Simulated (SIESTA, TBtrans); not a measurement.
# Transport through 1,7-heptanediamine between adatoms on two Ag(111) faces, 3 x 3 cell

Aim: how much does the transmission of 1,7-heptanediamine between adatoms on two Ag(111) faces, 3 x 3 cell hang on the level of theory, and what does each level cost? The current runs along the third cell vector; the first and last atoms are layers of the leads.

Program: SIESTA 5.4.2 and TBtrans 5.4.2. Level of theory: PBE, numerical atomic orbitals (DZP), PseudoDojo norm-conserving files converted to PSML; other levels are named step by step, in the first sound run; inputs show where later runs differ. Results are calculated unless marked as measured.

## Step 1: The structure

The cell holds 101 atoms: 74 Ag, 18 H, 2 N and 7 C. Cell: a = 8.803 Å, b = 8.803 Å, c = 33.349 Å, α = 90.0°, β = 90.0°, γ = 60.0°. Regions: left electrode layer, 27 atoms (27 Ag); scattering region, 47 atoms (20 Ag, 18 H, 2 N and 7 C); right electrode layer, 27 atoms (27 Ag). The structure's axis is c.

## Step 2: The electrode

The half-infinite leads enter through self-energies, which come from the Hamiltonian of one bulk principal layer. This run also gives the lead's Fermi level, to which the junction is matched.

File ELEC.fdf:

```
SystemLabel ELEC
NumberOfAtoms 27
NumberOfSpecies 4
%block ChemicalSpeciesLabel
  1 47 Ag
  2 1 H
  3 7 N
  4 6 C
%endblock ChemicalSpeciesLabel
LatticeConstant 1.0 Ang
%block LatticeVectors
  8.803479 0.000000 0.000000
  4.401740 7.624037 0.000000
  0.000000 0.000000 7.188011
%endblock LatticeVectors
AtomicCoordinatesFormat Ang
%block AtomicCoordinatesAndAtomicSpecies
  0.000000 0.000000 1.198002 1
  1.467247 2.541346 1.198002 1
  2.934493 5.082691 1.198002 1
  2.934493 0.000000 1.198002 1
  4.401740 2.541346 1.198002 1
  5.868986 5.082691 1.198002 1
  5.868986 0.000000 1.198002 1
  7.336233 2.541346 1.198002 1
  8.803479 5.082691 1.198002 1
  1.467247 0.847115 3.594005 1
  2.934493 3.388461 3.594005 1
  4.401740 5.929806 3.594005 1
  4.401740 0.847115 3.594005 1
  5.868986 3.388461 3.594005 1
  7.336233 5.929806 3.594005 1
  7.336233 0.847115 3.594005 1
  8.803479 3.388461 3.594005 1
  10.270726 5.929806 3.594005 1
  2.934493 1.694230 5.990009 1
  4.401740 4.235576 5.990009 1
  5.868986 6.776922 5.990009 1
  5.868986 1.694230 5.990009 1
  7.336233 4.235576 5.990009 1
  8.803479 6.776922 5.990009 1
  8.803479 1.694230 5.990009 1
  10.270726 4.235576 5.990009 1
  11.737973 6.776922 5.990009 1
%endblock AtomicCoordinatesAndAtomicSpecies
XC.Functional GGA
XC.Authors PBE
PAO.BasisSize DZP
PAO.EnergyShift 0.01 Ry
PAO.SplitNorm 0.15
Mesh.Cutoff 300 Ry
ElectronicTemperature 300 K
Spin non-polarized
MaxSCFIterations 200
SCF.MustConverge true
SCF.DM.Tolerance 0.0001
SCF.H.Tolerance 0.001 eV
SCF.Mixer.Method Pulay
SCF.Mixer.Weight 0.05
SCF.Mixer.History 10
WriteMullikenPop 1
%block kgrid.MonkhorstPack
  4 0 0 0.0
  0 4 0 0.0
  0 0 14 0.0
%endblock kgrid.MonkhorstPack
Diag.ParallelOverK true
TS.HS.Save true
TS.DE.Save true
```

On the command line:

```bash
> OMP_NUM_THREADS=1 mpirun -n 4 siesta ELEC.fdf > dzp.lead.out
```

Output:

```text
[set-up: chosen lines alone; mixer, timer, moment and ruler lines and repeats of a warning are left out throughout]
                           *  WELCOME TO SIESTA  *
reinit: Reading from file ELEC.fdf
reinit: System Label: ELEC
Semicore shell(s) with  8 electrons included in the valence for Ag
%block PAO.Basis                 # Define Basis set
# WARNING: This information might be incomplete!
Ag                    5                    # Species label, number of l-shells
 n=4   0   1                         # n, l, Nzeta
   2.481
   1.000
 n=5   0   2                         # n, l, Nzeta
   6.899      5.057
   1.000      1.000
 n=4   1   1                         # n, l, Nzeta
   2.799
   1.000
 n=5   1   1                         # n, l, Nzeta
   6.899
   1.000
 n=4   2   2                         # n, l, Nzeta
   4.369      2.859
   1.000      1.000
H                     1                    # Species label, number of l-shells
 n=1   0   2 P   1                   # n, l, Nzeta, Polarization, NzetaPol
   5.233      3.529
   1.000      1.000
N                     2                    # Species label, number of l-shells
 n=2   0   2                         # n, l, Nzeta
   3.944      2.617
   1.000      1.000
 n=2   1   2 P   1                   # n, l, Nzeta, Polarization, NzetaPol
   4.781      3.167
   1.000      1.000
C                     2                    # Species label, number of l-shells
 n=2   0   2                         # n, l, Nzeta
   4.484      3.048
   1.000      1.000
 n=2   1   2 P   1                   # n, l, Nzeta, Polarization, NzetaPol
   5.436      3.692
   1.000      1.000
%endblock PAO.Basis
siesta: System type = bulk
initatomlists: Number of atoms, orbitals, and projectors:     27   513   486
redata: Spin configuration                          = none
redata: Mesh Cutoff                                 =   300.0000 Ry
redata: Max. number of SCF Iter                     =      200
Total number of electrons:   513.000000
siesta: k-grid: Number of k-points = 124
Attempting to read DM from file... Failed...
InitMesh: MESH = 80 x 80 x 80 = 512000
InitMesh: Mesh cutoff (required, used) =   300.000   304.307 Ry
[...]
iscf     Eharris(eV)        E_KS(eV)     FreeEng(eV)     dDmax    Ef(eV) dHmax(eV)
   scf:    1  -113490.565875  -113745.618440  -113745.649435  1.348022 -0.297098 13.178174
   scf:    2  -113805.697556  -113776.402148  -113776.429176  0.179112 -0.591926 11.364503
   scf:    3  -113899.575202  -113862.555755  -113862.575994  0.856487 -1.971207  0.553340
   scf:    4  -113860.385913  -113861.917160  -113861.936144  0.086342 -2.135442  0.998145
   scf:    5  -113863.091012  -113862.679630  -113862.700105  0.110017 -2.174027  0.153394
   scf:    6  -113862.673597  -113862.686042  -113862.706696  0.010924 -2.133110  0.087579
   scf:    7  -113862.690194  -113862.688203  -113862.708831  0.001418 -2.135108  0.066568
   scf:    8  -113862.689049  -113862.688631  -113862.709251  0.000418 -2.135389  0.061892
   scf:    9  -113862.692566  -113862.691309  -113862.711844  0.004404 -2.140502  0.002540
mix: Pulay -- inversion failed, > SVD [rank/size] 3 / 8
   scf:   10  -113862.691317  -113862.691313  -113862.711847  0.000055 -2.140695  0.001316
   scf:   11  -113862.691314  -113862.691314  -113862.711848  0.000016 -2.140700  0.001166
   scf:   12  -113862.691315  -113862.691314  -113862.711848  0.000016 -2.140686  0.001101
   scf:   13  -113862.691320  -113862.691317  -113862.711849  0.000111 -2.140726  0.000035
   scf:   14  -113862.691317  -113862.691317  -113862.711849  0.000001 -2.140726  0.000032
SCF Convergence by DM+H criterion
max |DM_out - DM_in|         :     0.0000005814
max |H_out - H_in|      (eV) :     0.0000322495
SCF cycle converged after 14 iterations
[...]
siesta: E_KS(eV) =          -113862.6913
[...]
Max    0.004769    constrained
[...]
siesta: Final energy (eV):
siesta:  Band Struct. =  -16264.603483
siesta:       Kinetic =   38908.232944
siesta:       Hartree =   26826.377170
siesta:         Edftu =       0.000000
siesta:       Eso     =       0.000000
siesta:    Ext. field =       0.000000
siesta:         Exch. =  -16076.765869
siesta:         Corr. =    -930.700429
siesta:     Bulk bias =       0.000000
siesta:   Exch.-corr. =  -17007.466298
siesta:  Ion-electron =  -94591.331994
siesta:       Ion-ion =  -67998.503140
siesta:       Ekinion =       0.000000
siesta: D3 dispersion =       0.000000
siesta:         Total = -113862.691317
siesta:         Fermi =      -2.140726
[...]
WARNING: BASIS_ENTHALPY and BASIS_HARRIS_ENTHALPY files are deprecated. They will be removed in future releases.
[...]
Mulliken Atomic Populations:
Atom #   charge [q] valence [e]  Species
     1    -0.000018   19.000018  Ag
     2    -0.000019   19.000019  Ag
     3    -0.000019   19.000019  Ag
     4    -0.000019   19.000019  Ag
     5     0.000092   18.999908  Ag
     6    -0.000019   19.000019  Ag
     7    -0.000019   19.000019  Ag
     8    -0.000019   19.000019  Ag
     9     0.000123   18.999877  Ag
    10    -0.000256   19.000256  Ag
    11     0.000174   18.999826  Ag
    12    -0.000256   19.000256  Ag
    13     0.000174   18.999826  Ag
    14     0.000174   18.999826  Ag
    15     0.000075   18.999925  Ag
    16    -0.000256   19.000256  Ag
    17     0.000075   18.999925  Ag
    18     0.000075   18.999925  Ag
    19     0.000029   18.999971  Ag
    20     0.000029   18.999971  Ag
    21    -0.000067   19.000067  Ag
    22     0.000029   18.999971  Ag
    23     0.000018   18.999982  Ag
    24     0.000018   18.999982  Ag
    25    -0.000067   19.000067  Ag
    26     0.000018   18.999982  Ag
    27    -0.000067   19.000067  Ag
--------------------
 Total    -0.000000
[...]
Job completed
Job completed
```

Run time: 4.1 min. Hardware: 4 MPI ranks of Arm Neoverse V1, shared host; peak memory 1.1 GiB.

Numbers from this step:

| Item | Value |
| --- | --- |
| free energy | -113862.7118 eV |
| Fermi energy | -2.141 eV |
| orbitals | 513 |
| largest coupling past the next principal layer | 0 eV |

SIESTA lists orbital radii in bohr. The longest on the lead's atoms, 6.90 bohr, is 3.65 Å, so two such orbitals overlap up to 7.30 Å; the nearest atoms of layers two apart are 9.73 Å apart. The projectors of the pseudopotentials let the Hamiltonian reach a little farther than the overlap.

The open system couples each principal layer to its neighbours alone. The stored Hamiltonian has no element past the next layer.

## Step 3: The junction at zero bias, case PBE, DZP

This step: PBE, numerical atomic orbitals (DZP), PseudoDojo norm-conserving files converted to PSML; periodic run of the junction (SIESTA 5.4.2).

The junction runs as a periodic cell, and its Hamiltonian is saved for the transmission.

File DEV.fdf:

```
SystemLabel DEV
NumberOfAtoms 101
NumberOfSpecies 4
%block ChemicalSpeciesLabel
  1 47 Ag
  2 1 H
  3 7 N
  4 6 C
%endblock ChemicalSpeciesLabel
LatticeConstant 1.0 Ang
%block LatticeVectors
  8.803479 0.000000 0.000000
  4.401740 7.624037 0.000000
  0.000000 0.000000 33.348752
%endblock LatticeVectors
AtomicCoordinatesFormat Ang
%block AtomicCoordinatesAndAtomicSpecies
  0.000000 0.000000 1.198002 1
  1.467247 2.541346 1.198002 1
  2.934493 5.082691 1.198002 1
  2.934493 0.000000 1.198002 1
  4.401740 2.541346 1.198002 1
  5.868986 5.082691 1.198002 1
  5.868986 0.000000 1.198002 1
  7.336233 2.541346 1.198002 1
  8.803479 5.082691 1.198002 1
  1.467247 0.847115 3.594005 1
  2.934493 3.388461 3.594005 1
  4.401740 5.929806 3.594005 1
  4.401740 0.847115 3.594005 1
  5.868986 3.388461 3.594005 1
  7.336233 5.929806 3.594005 1
  7.336233 0.847115 3.594005 1
  8.803479 3.388461 3.594005 1
  10.270726 5.929806 3.594005 1
  2.934493 1.694230 5.990009 1
  4.401740 4.235576 5.990009 1
  5.868986 6.776922 5.990009 1
  5.868986 1.694230 5.990009 1
  7.336233 4.235576 5.990009 1
  8.803479 6.776922 5.990009 1
  8.803479 1.694230 5.990009 1
  10.270726 4.235576 5.990009 1
  11.737973 6.776922 5.990009 1
  4.401740 2.541346 8.146412 1
  6.364449 1.608120 8.470857 2
  5.502290 0.490288 9.287822 2
[... 65 atom lines left out ...]
  5.868986 1.694230 32.150751 1
  7.336233 4.235576 32.150751 1
  8.803479 6.776922 32.150751 1
  8.803479 1.694230 32.150751 1
  10.270726 4.235576 32.150751 1
  11.737973 6.776922 32.150751 1
%endblock AtomicCoordinatesAndAtomicSpecies
XC.Functional GGA
XC.Authors PBE
PAO.BasisSize DZP
PAO.EnergyShift 0.01 Ry
PAO.SplitNorm 0.15
Mesh.Cutoff 300 Ry
ElectronicTemperature 300 K
Spin non-polarized
MaxSCFIterations 200
SCF.MustConverge true
SCF.DM.Tolerance 0.0001
SCF.H.Tolerance 0.001 eV
SCF.Mixer.Method Pulay
SCF.Mixer.Weight 0.05
SCF.Mixer.History 10
WriteMullikenPop 1
%block kgrid.MonkhorstPack
  4 0 0 0.0
  0 4 0 0.0
  0 0 2 0.0
%endblock kgrid.MonkhorstPack
%block TS.Elecs
  Left
  Right
%endblock TS.Elecs
%block TS.Elec.Left
  HS ELEC.TSHS
  chemical-potential Left
  semi-inf-direction -A3
  electrode-position 1
  bulk false
  Eta 0.0001 eV
  Out-of-core true
  tbt.Out-of-core false
%endblock TS.Elec.Left
%block TS.Elec.Right
  HS ELEC.TSHS
  chemical-potential Right
  semi-inf-direction +A3
  electrode-position end -1
  bulk false
  Eta 0.0001 eV
  Out-of-core true
  tbt.Out-of-core false
%endblock TS.Elec.Right
%block TS.ChemPots
  Left
  Right
%endblock TS.ChemPots
%block TS.ChemPot.Left
  mu V/2
  contour.eq
    begin
      C-Left
      T-Left
    end
%endblock TS.ChemPot.Left
%block TS.Contour.C-Left
  part circle
  from -110.0 eV + V/2 to -10 kT + V/2
  points 40
  method g-legendre
%endblock TS.Contour.C-Left
%block TS.Contour.T-Left
  part tail
  from prev to inf
  points 10
  method g-fermi
%endblock TS.Contour.T-Left
%block TS.ChemPot.Right
  mu -V/2
  contour.eq
    begin
      C-Right
      T-Right
    end
%endblock TS.ChemPot.Right
%block TS.Contour.C-Right
  part circle
  from -110.0 eV - V/2 to -10 kT - V/2
  points 40
  method g-legendre
%endblock TS.Contour.C-Right
%block TS.Contour.T-Right
  part tail
  from prev to inf
  points 10
  method g-fermi
%endblock TS.Contour.T-Right
TS.Elecs.Neglect.Principal true
TS.Contours.Eq.Pole 2.5 eV
%block TS.Contours.nEq
  neq
%endblock TS.Contours.nEq
%block TS.Contour.nEq.neq
  part line
  from -|V|/2 - 5 kT to |V|/2 + 5 kT
  delta 0.02 eV
  method mid-rule
%endblock TS.Contour.nEq.neq
SaveElectrostaticPotential true
DM.UseSaveDM true
SolutionMethod diagon
TS.HS.Save true
```

On the command line:

```bash
> OMP_NUM_THREADS=1 mpirun -n 4 siesta DEV.fdf > dzp.scf0.out
```

Output:

```text
[set-up: chosen lines alone; mixer, timer, moment and ruler lines and repeats of a warning are left out throughout]
                           *  WELCOME TO SIESTA  *
reinit: Reading from file DEV.fdf
reinit: System Label: DEV
Semicore shell(s) with  8 electrons included in the valence for Ag
# WARNING: This information might be incomplete!
siesta: System type = bulk
initatomlists: Number of atoms, orbitals, and projectors:    101  1613  1494
redata: Spin configuration                          = none
redata: Mesh Cutoff                                 =   300.0000 Ry
redata: Max. number of SCF Iter                     =      200
Total number of electrons:  1462.000000
siesta: k-grid: Number of k-points = 23
Attempting to read DM from file... Failed...
InitMesh: MESH = 80 x 80 x 360 = 2304000
InitMesh: Mesh cutoff (required, used) =   300.000   304.307 Ry
[...]
iscf     Eharris(eV)        E_KS(eV)     FreeEng(eV)     dDmax    Ef(eV) dHmax(eV)
   scf:    1  -312723.159003  -313622.985950  -313623.052533  1.912118 -0.491481 38.975761
   scf:    2  -313524.288759  -313719.181366  -313719.251227  0.552079 -1.322252 30.398186
   scf:    3  -313830.633397  -313843.152354  -313843.271304  0.134042 -1.295496 19.801932
   scf:    4  -314079.229050  -313975.517403  -313975.589201  0.378739 -1.994467 11.768441
   scf:    5  -314013.248671  -313997.215399  -313997.283073  0.082362 -2.108599  9.020583
   scf:    6  -314080.110021  -314052.414367  -314052.507096  0.386731 -2.674461  2.867202
   scf:    7  -314053.755703  -314053.131295  -314053.222481  0.009095 -2.650065  1.953109
   scf:    8  -314055.404810  -314054.960511  -314055.036960  0.059422 -2.503903  1.204034
   scf:    9  -314055.262336  -314055.178912  -314055.254291  0.007440 -2.516506  0.357577
   scf:   10  -314055.057204  -314055.205733  -314055.282737  0.016318 -2.520948  0.862627
   scf:   11  -314055.318291  -314055.296467  -314055.373375  0.012691 -2.488767  0.180614
   scf:   12  -314055.257121  -314055.288037  -314055.363649  0.015229 -2.450498  0.358998
   scf:   13  -314055.315593  -314055.312460  -314055.388710  0.007250 -2.465432  0.084322
   scf:   14  -314055.311782  -314055.312907  -314055.388912  0.001141 -2.464079  0.088689
   scf:   15  -314055.314569  -314055.314255  -314055.390256  0.003559 -2.462219  0.018222
   scf:   16  -314055.314573  -314055.314429  -314055.390404  0.000711 -2.462530  0.011459
   scf:   17  -314055.314624  -314055.314528  -314055.390477  0.000565 -2.463073  0.006548
   scf:   18  -314055.314915  -314055.314725  -314055.390602  0.001433 -2.464011  0.004950
   scf:   19  -314055.314804  -314055.314764  -314055.390623  0.000462 -2.464430  0.003133
   scf:   20  -314055.314827  -314055.314797  -314055.390639  0.000669 -2.465108  0.002450
   scf:   21  -314055.314809  -314055.314803  -314055.390641  0.000100 -2.465203  0.002218
   scf:   22  -314055.314847  -314055.314825  -314055.390646  0.000338 -2.465430  0.000976
   scf:   23  -314055.314827  -314055.314826  -314055.390647  0.000059 -2.465477  0.000760
SCF Convergence by DM+H criterion
max |DM_out - DM_in|         :     0.0000592122
max |H_out - H_in|      (eV) :     0.0007597310
SCF cycle converged after 23 iterations
[...]
siesta: E_KS(eV) =          -314055.3148
[...]
Max    1.467744    constrained
[...]
[... cut ...]
[...]
siesta: Final energy (eV):
siesta:  Band Struct. =  -45651.227746
siesta:       Kinetic =  108132.236229
siesta:       Hartree = 1162866.252388
siesta:         Edftu =       0.000000
siesta:       Eso     =       0.000000
siesta:    Ext. field =       0.000000
siesta:         Exch. =  -44756.443149
siesta:         Corr. =   -2605.901557
siesta:     Bulk bias =       0.000000
siesta:   Exch.-corr. =  -47362.344706
siesta:  Ion-electron =-2439648.838435
siesta:       Ion-ion =  901957.379698
siesta:       Ekinion =       0.000000
siesta: D3 dispersion =       0.000000
siesta:         Total = -314055.314826
siesta:         Fermi =      -2.465477
[...]
WARNING: BASIS_ENTHALPY and BASIS_HARRIS_ENTHALPY files are deprecated. They will be removed in future releases.
[...]
dhscf: Vacuum level (max, mean) =    0.717517    0.065084 eV
[...]
Job completed
Job completed
```

Elapsed: 44 min, on 4 MPI ranks; peak memory 1.9 GiB.

This step gave:

```yaml
free_energy: -314055.3906 eV
fermi_energy: -2.465 eV
orbitals: 1613
```

This run is periodic; the leads' self-energies come in only at the next step. The largest force on an atom between the electrode layers is 2.0 eV/Å, so this geometry lies well off its minimum at this level.

(Part 1 of 2 ends here.)

[Logs are printed without paths, hosts, clocks, repeated set-up lines and the standing remarks that a program may print on its own settings, such as how far it seeks lower states.]

[Hosts, paths, dates, database ids (printed as entryN), source tags and the programs' standing remarks are cut or masked in the printed files.]

[The hand estimate by Mott's formula is printed only where it lies within 25 % of the full integral.]
